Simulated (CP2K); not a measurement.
# NEXAFS of protonated methanol from linear-response TDDFT, part 3 of 3

Wanted: line positions and strengths at the C K and O K edges of protonated methanol.

CP2K 2026.2; core excitations of protonated methanol by linear-response TDDFT with core-valence separation.

So far. Step 8 (Another functional, O K edge): Against PBEh(45%) in aug-cc-pVTZ, the leading line moves by +5.75 eV, to 539.58 eV; the strength of O2's goes from 0.0497 to 0.0575. Step 9 (Another basis, C K edge): Against PBEh(45%) in aug-cc-pVTZ, the leading line moves by -0.01 eV, to 282.77 eV.

### 10. Another basis, O K edge

Level of this step: core excitations by linear-response TDDFT with core-valence separation, all-electron GAPW, PBEh(45%) (CP2K).

Changed: basis from aug-cc-pVTZ to aug-cc-pVDZ.

run.inp

```
&GLOBAL
  PROJECT mol
  RUN_TYPE ENERGY
  PRINT_LEVEL LOW
  PREFERRED_DIAG_LIBRARY SCALAPACK
&END GLOBAL
&FORCE_EVAL
  &DFT
    BASIS_SET_FILE_NAME EMSL_BASIS_SETS
    POTENTIAL_FILE_NAME POTENTIAL
    AUTO_BASIS RI_XAS MEDIUM
    CHARGE 1
    &MGRID
      CUTOFF 300
      REL_CUTOFF 50
      NGRIDS 5
    &END MGRID
    &QS
      METHOD GAPW
    &END QS
    &POISSON
      PERIODIC NONE
      PSOLVER WAVELET
    &END POISSON
    &SCF
      SCF_GUESS ATOMIC
      EPS_SCF 1.0E-07
      MAX_SCF 60
    &END SCF
    &XC
      &XC_FUNCTIONAL
        &HYB_GGA_XC_PBEH
          _BETA 0.45
        &END HYB_GGA_XC_PBEH
      &END XC_FUNCTIONAL
      &HF
        FRACTION 0.45
        &MEMORY
          MAX_MEMORY 3600
        &END MEMORY
      &END HF
    &END XC
    &XAS_TDP
      &DONOR_STATES
        DEFINE_EXCITED BY_INDEX
        ATOM_LIST 2
        STATE_TYPES 1s
        N_SEARCH 2
        LOCALIZE
      &END DONOR_STATES
      TAMM_DANCOFF T
      N_EXCITED 30
      GRID O 150 200
      &KERNEL
        RI_REGION 3
        &XC_FUNCTIONAL
          &HYB_GGA_XC_PBEH
            _BETA 0.45
          &END HYB_GGA_XC_PBEH
        &END XC_FUNCTIONAL
        &EXACT_EXCHANGE
          FRACTION 0.45
        &END EXACT_EXCHANGE
      &END KERNEL
    &END XAS_TDP
    &LOCALIZE
    &END LOCALIZE
  &END DFT
  &SUBSYS
    &CELL
      ABC 11 11 11
      PERIODIC NONE
    &END CELL
    &TOPOLOGY
      &CENTER_COORDINATES
      &END CENTER_COORDINATES
    &END TOPOLOGY
    &COORD
      C    -0.600517    0.172694   -0.183269
      O     0.870217   -0.206563   -0.000112
      H    -0.979641   -0.554965   -0.904398
      H    -0.568895    1.181478   -0.601361
      H    -1.093091    0.119493    0.791435
      H     1.001485   -1.127841    0.321595
      H     1.370443    0.415705    0.576112
    &END COORD
    &KIND C
      BASIS_SET aug-cc-pVDZ
      POTENTIAL ALL
    &END KIND
    &KIND O
      BASIS_SET aug-cc-pVDZ
      POTENTIAL ALL
    &END KIND
    &KIND H
      BASIS_SET aug-cc-pVDZ
      POTENTIAL ALL
    &END KIND
  &END SUBSYS
&END FORCE_EVAL
```

Launch:

```bash
OMP_NUM_THREADS=2 cp2k.psmp -i run.inp -o run.out
```

Numbers of over 12 decimals in the logs are rounded to 6 here.

Log:

```text
 [... SCF ...]
 Total energy:                                              -115.913872
 [...]
  # Start of calculations for donor state of type 1s for atom   2 of kind O
    The following localized MO(s) have been associated with the donor state(s)
    based on the overlap with the components of a minimal STO basis:
                                             Spin   MO index     overlap(sum)
                                                1          1          0.99773
    The next best overlap for spin 1 is 0.00000 for MO with index    1
    Mulliken population analysis retricted to the associated MO(s) yields:
                                                  Spin  MO index     charge
                                                     1         1      0.998
    Calculations done:
    First singlet XAS excitation energy (eV):                532.998278
  !===========================================================================!
  !     End of TDDFPT driven X-rays absorption spectroscopy calculations      !
  !===========================================================================!
 ENERGY| Total FORCE_EVAL ( QS ) energy [hartree]           -115.913872
```

Run time: 18 s. Hardware: 2 threads of Arm Neoverse V2, shared host; peak memory 1 GiB.

Against PBEh(45%) in aug-cc-pVTZ, the leading line moves by +0.31 eV, to 534.14 eV.

```
                    atom  energy (eV)  states  strength, one atom
O2 (bonded to C and 2 H)       533.00       1              0.0074
                               534.14       1              0.0485
                               534.44       1              0.0430
                               537.60       1              0.0033
```

### 11. Another basis, C K edge

Changed: basis from aug-cc-pVTZ to 6-31G*.

run.inp

```
&GLOBAL
  PROJECT mol
  RUN_TYPE ENERGY
  PRINT_LEVEL LOW
  PREFERRED_DIAG_LIBRARY SCALAPACK
&END GLOBAL
&FORCE_EVAL
  &DFT
    BASIS_SET_FILE_NAME EMSL_BASIS_SETS
    POTENTIAL_FILE_NAME POTENTIAL
    AUTO_BASIS RI_XAS MEDIUM
    CHARGE 1
    &MGRID
      CUTOFF 300
      REL_CUTOFF 50
      NGRIDS 5
    &END MGRID
    &QS
      METHOD GAPW
    &END QS
    &POISSON
      PERIODIC NONE
      PSOLVER WAVELET
    &END POISSON
    &SCF
      SCF_GUESS ATOMIC
      EPS_SCF 1.0E-07
      MAX_SCF 60
    &END SCF
    &XC
      &XC_FUNCTIONAL
        &HYB_GGA_XC_PBEH
          _BETA 0.45
        &END HYB_GGA_XC_PBEH
      &END XC_FUNCTIONAL
      &HF
        FRACTION 0.45
        &MEMORY
          MAX_MEMORY 3600
        &END MEMORY
      &END HF
    &END XC
    &XAS_TDP
      &DONOR_STATES
        DEFINE_EXCITED BY_INDEX
        ATOM_LIST 1
        STATE_TYPES 1s
        N_SEARCH 2
        LOCALIZE
      &END DONOR_STATES
      TAMM_DANCOFF T
      N_EXCITED 30
      GRID C 150 200
      &KERNEL
        RI_REGION 3
        &XC_FUNCTIONAL
          &HYB_GGA_XC_PBEH
            _BETA 0.45
          &END HYB_GGA_XC_PBEH
        &END XC_FUNCTIONAL
        &EXACT_EXCHANGE
          FRACTION 0.45
        &END EXACT_EXCHANGE
      &END KERNEL
    &END XAS_TDP
    &LOCALIZE
    &END LOCALIZE
  &END DFT
  &SUBSYS
    &CELL
      ABC 11 11 11
      PERIODIC NONE
    &END CELL
    &TOPOLOGY
      &CENTER_COORDINATES
      &END CENTER_COORDINATES
    &END TOPOLOGY
    &COORD
      C    -0.600517    0.172694   -0.183269
      O     0.870217   -0.206563   -0.000112
      H    -0.979641   -0.554965   -0.904398
      H    -0.568895    1.181478   -0.601361
      H    -1.093091    0.119493    0.791435
      H     1.001485   -1.127841    0.321595
      H     1.370443    0.415705    0.576112
    &END COORD
    &KIND C
      BASIS_SET 6-31G*
      POTENTIAL ALL
    &END KIND
    &KIND O
      BASIS_SET 6-31G*
      POTENTIAL ALL
    &END KIND
    &KIND H
      BASIS_SET 6-31G*
      POTENTIAL ALL
    &END KIND
  &END SUBSYS
&END FORCE_EVAL
```

Log:

```text
 [... SCF ...]
 Total energy:                                              -115.885175
 [...]
  # Start of calculations for donor state of type 1s for atom   1 of kind C
    The following localized MO(s) have been associated with the donor state(s)
    based on the overlap with the components of a minimal STO basis:
                                             Spin   MO index     overlap(sum)
                                                1          2          0.99824
    The next best overlap for spin 1 is 0.00000 for MO with index    1
    Mulliken population analysis retricted to the associated MO(s) yields:
                                                  Spin  MO index     charge
                                                     1         2      0.999
    Calculations done:
    First singlet XAS excitation energy (eV):                282.866288
  !===========================================================================!
  !     End of TDDFPT driven X-rays absorption spectroscopy calculations      !
  !===========================================================================!
 ENERGY| Total FORCE_EVAL ( QS ) energy [hartree]           -115.885175
```

The job ended after 11 s (2 threads; peak memory 0.96 GiB).

Against PBEh(45%) in aug-cc-pVTZ, the leading line moves by +0.09 eV, to 282.87 eV. The next line of C1 over the strength cut lies 4.49 eV higher, against 3.66.

```
                    atom  energy (eV)  states  strength, one atom
C1 (bonded to O and 3 H)       282.87       1              0.0723
                               287.36       1              0.0053
                               288.13       1              0.0400
                               288.34       1              0.0493
```

### 12. The C K edge level by level

| level | exact exchange (%) | C1 (eV) |
| --- | --- | --- |
| PBEh(45%) | 45 | 282.78 |
| BHandHLYP | 50 | 284.67 |
| PBEh(45%) + GW2X | 45 | 288.98 |

Leading lines.

### 13. The O K edge level by level

```
           level  exact exchange (%)  O2 (eV)
       PBEh(45%)                  45  533.83*
       PBEh(60%)                  60  539.58*
PBEh(45%) + GW2X                  45  538.20*
```

Leading lines; a star marks one with a weaker line over the strength cut below it.

### 14. Outcome

```yaml
c_1s_ionisation_energy_pbeh_45_gw2x: C1 300.28 eV
o_1s_ionisation_energy_pbeh_45_gw2x: O2 547.50 eV
c_k_edge_leading_lines_pbeh_45_gw2x: C1 288.98 eV
o_k_edge_leading_lines_pbeh_45_gw2x: O2 538.20 eV
```

At the C K edge the leading line of C1 moves from 282.8 eV (PBEh(45%)) to 284.7 eV (BHandHLYP); with GW2X it lies at 289.0 eV (PBEh(45%)). Lines are vertical, at one geometry, with no vibrational structure. GW2X ionisation energies and lines can be off by 1 to 2 eV either way, and a good line position may hide errors that cancel. These values hold no scalar relativity, about 0.1 eV for C 1s. Rydberg lines, and the discretised continuum above threshold, depend on the basis and the box. The ion (charge +1) is isolated, with no counter-ion or solvent.

[Banner, clock and machine lines of the logs are left out without a mark of their own.]

[Logs are printed without paths, hosts, clocks, repeated set-up lines and the standing remarks that a program may print on its own settings, such as how far it seeks lower states.]

[Hosts, paths, dates, database ids (printed as entryN), source tags and the programs' standing remarks are cut or masked in the printed files.]
